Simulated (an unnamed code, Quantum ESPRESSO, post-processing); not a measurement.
# honeycomb AsSb, 1 layer in a field-effect set-up, part 4 of 8

Aim: where the induced charge goes and how the bands change when honeycomb AsSb, 1 layer is doped by a gate.

Quantum ESPRESSO 7.5; plane-wave DFT, PBE, GBRV ultrasoft pseudopotentials; geometry by the unnamed code with PAW datasets.

So far. Step 3 (Self-consistent run: neutral sheet, no gate): The run needed 16 iterations to bring the estimated error under 1e-07 Ry. Step 6 (Band structure: neutral sheet, no gate): Along this path the valence top lies at Γ and the conduction bottom between Γ and M.

**7. Self-consistent run: charge -0.0516 e against a gate**

gate = .true. adds a charged plate at zgate that balances tot_charge; a barrier (block_1 to block_2, block_height) keeps the electrons off it, and dipfield leaves the far side free of field. Negative tot_charge adds electrons. The total energies that the log prints beside a gate are not used here.

The input, g1.in:

```
&control
  prefix = 'g1'
  outdir = './out'
  pseudo_dir = './pseudo'
  calculation = 'scf'
  tprnfor = .true.
  tefield = .true.
  dipfield = .true.
  gate = .true.
/
&system
  ibrav = 0
  nat = 2
  ntyp = 2
  ecutwfc = 40
  ecutrho = 200
  occupations = 'smearing'
  smearing = 'fd'
  degauss = 0.004
  edir = 3
  emaxpos = 0.234599
  eopreg = 0.01
  eamp = 0.0
  zgate = 0.246599
  block = .true.
  block_1 = 0.161565
  block_2 = 0.331633
  block_height = 2.0
  tot_charge = -0.0516
  nbnd = 16
/
&electrons
  conv_thr = 1e-07
  mixing_beta = 0.4
  electron_maxstep = 120
  mixing_mode = 'local-TF'
  startingpot = 'file'
/
ATOMIC_SPECIES
  Sb  121.7600  sb_pbe_v1.4.uspp.F.UPF
  As  74.9216  as_pbe_v1.uspp.F.UPF
CELL_PARAMETERS angstrom
  3.86416307856047 0.00000000000000 -0.00000000000000
  -1.93208153928023 3.34646339039925 0.00000000000000
  -0.00000000000000 0.00000000000000 23.52000000000000
ATOMIC_POSITIONS crystal
  Sb  0.666666666667 0.333333333333 0.467921245202
  As  0.333333333333 0.666666666667 0.532078754798
K_POINTS automatic
  12 12 1 0 0 0
```

On the command line:

```bash
$ cp -r out/g0.save out/g1.save
$ OMP_NUM_THREADS=1 mpirun -n 4 pw.x -nk 4 -in g1.in > g1.out
```

The program printed:

```text
[banner, memory and clock lines left out]
Program PWSCF v.7.5 starts
[citation notice left out]

[...]
Message from routine setup:
[...]
bravais-lattice index     =            0
     lattice parameter (alat)  =       7.3022  a.u.
     unit-cell volume          =    2052.4635 (a.u.)^3
     number of atoms/cell      =            2
     number of atomic types    =            2
     number of electrons       =        20.05
     number of Kohn-Sham states=           16
     kinetic-energy cutoff     =      40.0000  Ry
     charge density cutoff     =     200.0000  Ry
     scf convergence threshold =      1.0E-07
     mixing beta               =       0.4000
     number of iterations used =            8  local-TF  mixing
     Exchange-correlation= SLA  PW   PBE  PBE
                           (   1   4   3   4   0   0   0)

[...]
PseudoPot. # 1 for Sb read from file:
     ./pseudo/sb_pbe_v1.4.uspp.F.UPF
     Pseudo is Ultrasoft + core correction, Zval = 15.0
     Generated by new atomic code, or converted to UPF format
     Using radial grid of  891 points,  6 beta functions with:
                l(1) =   0
                l(2) =   0
                l(3) =   1
                l(4) =   1
                l(5) =   2
                l(6) =   2
     Q(r) pseudized with  8 coefficients,  rinner =    1.350   1.350   1.350
                                                       1.350   1.350

     PseudoPot. # 2 for As read from file:
     ./pseudo/as_pbe_v1.uspp.F.UPF
     Pseudo is Ultrasoft + core correction, Zval =  5.0
     Generated by new atomic code, or converted to UPF format
     Using radial grid of  875 points,  6 beta functions with:
                l(1) =   0
                l(2) =   0
                l(3) =   1
                l(4) =   1
                l(5) =   2
                l(6) =   2
     Q(r) pseudized with  8 coefficients,  rinner =    1.300   1.300   1.300
                                                       1.300   1.300

     atomic species   valence    mass     pseudopotential
     Sb               15.00   121.76000     Sb( 1.00)
     As                5.00    74.92160     As( 1.00)

      6 Sym. Ops. (no inversion) found

                                    s                        frac. trans.

      isym =  1     identity

 cryst.   s( 1) = (     1          0          0      )
                  (     0          1          0      )
                  (     0          0          1      )

 cart.    s( 1) = (  1.0000000 -0.0000000  0.0000000 )
                  (  0.0000000  1.0000000  0.0000000 )
                  (  0.0000000  0.0000000  1.0000000 )

      isym =  2     120 deg rotation - cryst. axis [0,0,1]

 cryst.   s( 2) = (     0          1          0      )
                  (    -1         -1          0      )
                  (     0          0          1      )

 cart.    s( 2) = ( -0.5000000 -0.8660254  0.0000000 )
                  (  0.8660254 -0.5000000  0.0000000 )
                  (  0.0000000  0.0000000  1.0000000 )

      isym =  3     120 deg rotation - cryst. axis [0,0,-1]

 cryst.   s( 3) = (    -1         -1          0      )
                  (     1          0          0      )
                  (     0          0          1      )

 cart.    s( 3) = ( -0.5000000  0.8660254  0.0000000 )
                  ( -0.8660254 -0.5000000  0.0000000 )
                  (  0.0000000  0.0000000  1.0000000 )

      isym =  4     inv. 180 deg rotation - cart. axis [1,0,0]

 cryst.   s( 4) = (    -1          0          0      )
                  (     1          1          0      )
                  (     0          0          1      )

 cart.    s( 4) = ( -1.0000000  0.0000000  0.0000000 )
                  (  0.0000000  1.0000000  0.0000000 )
                  (  0.0000000  0.0000000  1.0000000 )

      isym =  5     inv. 180 deg rotation - cryst. axis [0,1,0]

 cryst.   s( 5) = (     1          1          0      )
                  (     0         -1          0      )
                  (     0          0          1      )

 cart.    s( 5) = (  0.5000000  0.8660254  0.0000000 )
                  (  0.8660254 -0.5000000  0.0000000 )
                  (  0.0000000  0.0000000  1.0000000 )

      isym =  6     inv. 180 deg rotation - cryst. axis [1,1,0]

 cryst.   s( 6) = (     0         -1          0      )
                  (    -1          0          0      )
                  (     0          0          1      )

 cart.    s( 6) = (  0.5000000 -0.8660254  0.0000000 )
                  ( -0.8660254 -0.5000000  0.0000000 )
                  (  0.0000000  0.0000000  1.0000000 )

[...]
number of k points=    19  Fermi-Dirac smearing, width (Ry)=  0.0040
[...]
Dense  grid:    98313 G-vectors     FFT dimensions: (  36,  36, 216)

     Smooth grid:    70205 G-vectors     FFT dimensions: (  30,  30, 180)

     Adding charged plate to compensate the charge of the system - add_gatefield
     see PRB 89, 245406 (2014), works only for 2D systems perpendicular to z
                                i.e. 3rd lattice vector is (0,0,c)

        prefactor of the potential in [Ha a.u.]:    -0.007021
               position of the gate within cell:     0.24660
         ion-gate + gate-gate contribution to the total energy:    -2.244516
                         gate-gate contribution:     0.002684

[...]
Dipole               -0.3967 Ry au,         -1.0082 Debye
[...]
total energy              =    -227.30103524 Ry
     estimated scf accuracy    <       0.00019352 Ry

     iteration #  5     ecut=    40.00 Ry     beta= 0.40
[...]
[...]
------------------
[...]
negative rho (up, down):  4.596E-03 0.000E+00

[...]
Dipole               -0.3784 Ry au,         -0.9619 Debye
[...]
total energy              =    -227.30100183 Ry
     estimated scf accuracy    <       0.00011904 Ry

     iteration #  6     ecut=    40.00 Ry     beta= 0.40
[...]
[...]
------------------
[...]
negative rho (up, down):  4.033E-03 0.000E+00

[...]
Dipole               -0.3858 Ry au,         -0.9805 Debye
[...]
total energy              =    -227.30096322 Ry
     estimated scf accuracy    <       0.00008385 Ry

[...]
iteration # 10     ecut=    40.00 Ry     beta= 0.40
[...]
[...]
------------------
[...]
negative rho (up, down):  5.360E-04 0.000E+00

[...]
Dipole               -0.4394 Ry au,         -1.1168 Debye
[...]
total energy              =    -227.30087320 Ry
     estimated scf accuracy    <       0.00000164 Ry

     iteration # 11     ecut=    40.00 Ry     beta= 0.40
[...]
[...]
------------------
[...]
negative rho (up, down):  5.033E-04 0.000E+00

[...]
Dipole               -0.4394 Ry au,         -1.1169 Debye
[...]
total energy              =    -227.30087313 Ry
     estimated scf accuracy    <       0.00000058 Ry

     iteration # 12     ecut=    40.00 Ry     beta= 0.40
[...]
[...]
------------------
[...]
negative rho (up, down):  4.364E-04 0.000E+00

[...]
Dipole               -0.4399 Ry au,         -1.1182 Debye
[...]
total energy              =    -227.30087310 Ry
     estimated scf accuracy    <       0.00000022 Ry

     iteration # 13     ecut=    40.00 Ry     beta= 0.40
[...]
[...]
------------------
[...]
negative rho (up, down):  4.322E-04 0.000E+00

[...]
Dipole               -0.4401 Ry au,         -1.1187 Debye
[...]
End of self-consistent calculation

          k = 0.0000 0.0000 0.0000 (  8819 PWs)   bands (ev):

   -31.1597 -31.1597 -31.0908 -31.0908 -31.0728 -15.0066  -9.4205  -3.3028
    -2.7037  -2.7037  -0.9784   0.6051   0.6051   2.1580   2.6428   3.2871

     occupation numbers
     1.0000   1.0000   1.0000   1.0000   1.0000   1.0000   1.0000   1.0000
     1.0000   1.0000   0.0069   0.0000   0.0000   0.0000   0.0000   0.0000

          k = 0.0000 0.0962 0.0000 (  8851 PWs)   bands (ev):

   -31.1598 -31.1586 -31.0913 -31.0909 -31.0722 -14.9265  -9.4108  -3.4842
    -3.2565  -2.8778  -0.4054   0.4373   0.7716   2.2610   2.7392   3.3814

     occupation numbers
     1.0000   1.0000   1.0000   1.0000   1.0000   1.0000   1.0000   1.0000
     1.0000   1.0000   0.0000   0.0000   0.0000   0.0000   0.0000   0.0000

[...]
the Fermi energy is    -1.2492 ev

!    total energy              =    -227.30087313 Ry
     estimated scf accuracy    <          4.8E-09 Ry
     smearing contrib. (-TS)   =      -0.00039574 Ry
     internal energy E=F+TS    =    -227.30047739 Ry

     The total energy is F=E-TS. E is the sum of the following terms:
     one-electron contribution =    -708.15059470 Ry
     hartree contribution      =     357.40312628 Ry
     xc contribution           =     -75.53787257 Ry
     ewald contribution        =     201.22819407 Ry
     electric field correction =       0.00118594 Ry
     gate field correction     =      -2.24451641 Ry

     convergence has been achieved in  13 iterations

     negative rho (up, down):  4.322E-04 0.000E+00

     Forces acting on atoms (cartesian axes, Ry/au):

     atom    1 type  1   force =     0.00000000    0.00000000    0.00059855
     atom    2 type  2   force =     0.00000000   -0.00000000   -0.00059855
     The non-local contrib.  to forces
     atom    1 type  1   force =     0.00000000    0.00000000    0.54219392
     atom    2 type  2   force =     0.00000000    0.00000000    0.45552848
     The ionic contribution  to forces
     atom    1 type  1   force =    -0.00000000    0.00000000  -14.84075644
     atom    2 type  2   force =     0.00000000   -0.00000000   14.84075644
     The local contribution  to forces
     atom    1 type  1   force =    -0.00000000    0.00000000   14.10261530
     atom    2 type  2   force =     0.00000000   -0.00000000  -15.40151739
     The core correction contribution to forces
     atom    1 type  1   force =    -0.00000000    0.00000000   -0.00058369
     atom    2 type  2   force =    -0.00000000    0.00000000    0.04840173
     The Hubbard contrib.    to forces
     atom    1 type  1   force =     0.00000000    0.00000000    0.00000000
     atom    2 type  2   force =     0.00000000    0.00000000    0.00000000
     The SCF correction term to forces
     atom    1 type  1   force =     0.00000000    0.00000002   -0.00024669
     atom    2 type  2   force =    -0.00000000    0.00000001    0.00001960

     Gate contribution to forces:
     atom    1 type  1   force =     0.00000000    0.00000000    0.11739345
     atom    2 type  2   force =     0.00000000    0.00000000    0.03012233

     Total force =     0.000846     Total SCF correction =     0.000247
     SCF correction compared to forces is large: reduce conv_thr to get better values

[...]
```

This step gave:

- Fermi energy: -1.249 eV

The run needed 13 iterations to bring the estimated error under 1e-07 Ry.

**8. Valence density**

The input, g1.rho.in:

```
&inputpp
  prefix = 'g1'
  outdir = './out'
  filplot = 'g1.rho.dat'
  plot_num = 0
/
```

On the command line:

```bash
$ OMP_NUM_THREADS=1 mpirun -n 4 pp.x -in g1.rho.in > g1.rho.out
```

This step gave:

- electrons by integration: 20.05 e

The density integrates to 20.052 electrons, as the 20.05 of the input ask.

**9. Electrostatic potential**

The potential should show the barrier, the kink at the plate, the step of the dipole correction and a flat far side.

The input, g1.pot.in:

```
&inputpp
  prefix = 'g1'
  outdir = './out'
  filplot = 'g1.pot.dat'
  plot_num = 11
/
```

On the command line:

```bash
$ OMP_NUM_THREADS=1 mpirun -n 4 pp.x -in g1.pot.in > g1.pot.out
```

The program printed:

```text
[banner, memory and clock lines left out]
Program POST-PROC v.7.5 starts
[citation notice left out]

[...]
./out/g1.save/

[...]
negative rho (up, down):  4.322E-04 0.000E+00

     Adding external electric field

     Computed dipole along edir(3) :
        Dipole               -0.4401 Ry au,         -1.1187 Debye
        Dipole field         -0.0027 Ry au,

        Potential amp.        0.2371 Ry
        Total length         44.0019 bohr

     Calling punch_plot, plot_num =  11

     Adding external electric field

     Computed dipole along edir(3) :
        Dipole               -0.4401 Ry au,         -1.1187 Debye
        Dipole field         -0.0027 Ry au,

        Potential amp.        0.2371 Ry
        Total length         44.0019 bohr

     Writing data to file  g1.pot.dat
     Message from routine chdens:
     namelist plot not found or invalid, exiting
```

Electrostatic potential energy of an electron, with the sawtooth; zero at the Fermi level. The potential energy, planar mean by z:

```
z (Å)  potential energy, planar mean (eV)
  0.0                                3.89
  0.5                                3.89
  1.0                                3.89
  1.5                                3.89
  2.0                                3.89
  2.5                                3.89
  3.0                                3.89
  3.5                                3.89
  4.0                                27.0
  4.5                                31.1
  5.0                                31.1
  5.5                                30.9
  6.0                                28.0
  6.5                                28.3
  7.0                                28.7
  7.5                                29.1
  8.0                                2.21
  8.5                                2.53
  9.0                                2.69
  9.5                                2.26
 10.0                              -0.131
 10.5                               -7.72
 11.0                               -13.0
 11.5                               -9.51
 12.0                              -0.735
 12.5                                21.5
 13.0                                3.82
 13.5                                1.49
 14.0                                3.27
 14.5                                3.73
 15.0                                3.85
 15.5                                3.88
 16.0                                3.89
 16.5                                3.89
 17.0                                3.89
 17.5                                3.89
 18.0                                3.89
 18.5                                3.89
 19.0                                3.89
 19.5                                3.89
 20.0                                3.89
 20.5                                3.89
 21.0                                3.89
 21.5                                3.89
 22.0                                3.89
 22.5                                3.89
 23.0                                3.89
```

**10. Induced charge**

Planar mean against z:

z (Å), planar mean (e/Å³) and a bar from the least value:
```
        4    0.00000 ###
        5    0.00000 ###
        6    0.00000 ###
        7   -0.00006 ###
        8   -0.00005 ###
        9    0.00133 ##################
       10    0.00245 ##############################
       11    0.00028 ######
       12    0.00041 ########
       13   -0.00029 
       14    0.00005 ####
       15    0.00002 ###
       16    0.00000 ###
       17    0.00000 ###
       18    0.00000 ###
```

Running integral, electrons below z against z:

```
z (Å)  running integral, electrons below z (e/Å²)
  5.0                                     -1.7e-7
  5.5                                     -6.0e-7
  6.0                                     -2.1e-6
  6.5                                     -7.5e-6
  7.0                                     -2.6e-5
  7.5                                     -8.1e-5
  8.0                                     -1.4e-4
  8.5                                     -4.5e-5
  9.0                                      4.2e-4
  9.5                                     0.00144
 10.0                                     0.00275
 10.5                                     0.00349
 11.0                                     0.00374
 11.5                                     0.00394
 12.0                                     0.00422
 12.5                                     0.00417
 13.0                                     0.00399
 13.5                                     0.00393
 14.0                                     0.00394
 14.5                                     0.00397
 15.0                                     0.00398
 15.5                                     0.00399
 16.0                                     0.00399
 16.5                                     0.00399
 17.0                                     0.00399
 17.5                                     0.00399
 18.0                                     0.00399
 18.5                                     0.00399
 19.0                                     0.00399
 19.5                                     0.00399
 20.0                                     0.00399
 20.5                                     0.00399
 21.0                                     0.00399
 21.5                                     0.00399
 22.0                                     0.00399
 22.5                                     0.00399
 23.0                                     0.00399
```

(Part 4 of 8 ends here.)

[Logs are printed without paths, hosts, clocks, repeated set-up lines and the standing remarks that a program may print on its own settings, such as how far it seeks lower states.]

[Hosts, paths, dates, database ids (printed as entryN), source tags and the programs' standing remarks are cut or masked in the printed files.]

[Maps of the electrostatic potential energy from the unnamed code leave out the sawtooth potential of an applied field or a dipole correction, so their vacuum need not be flat; planar profiles and work functions include it.]
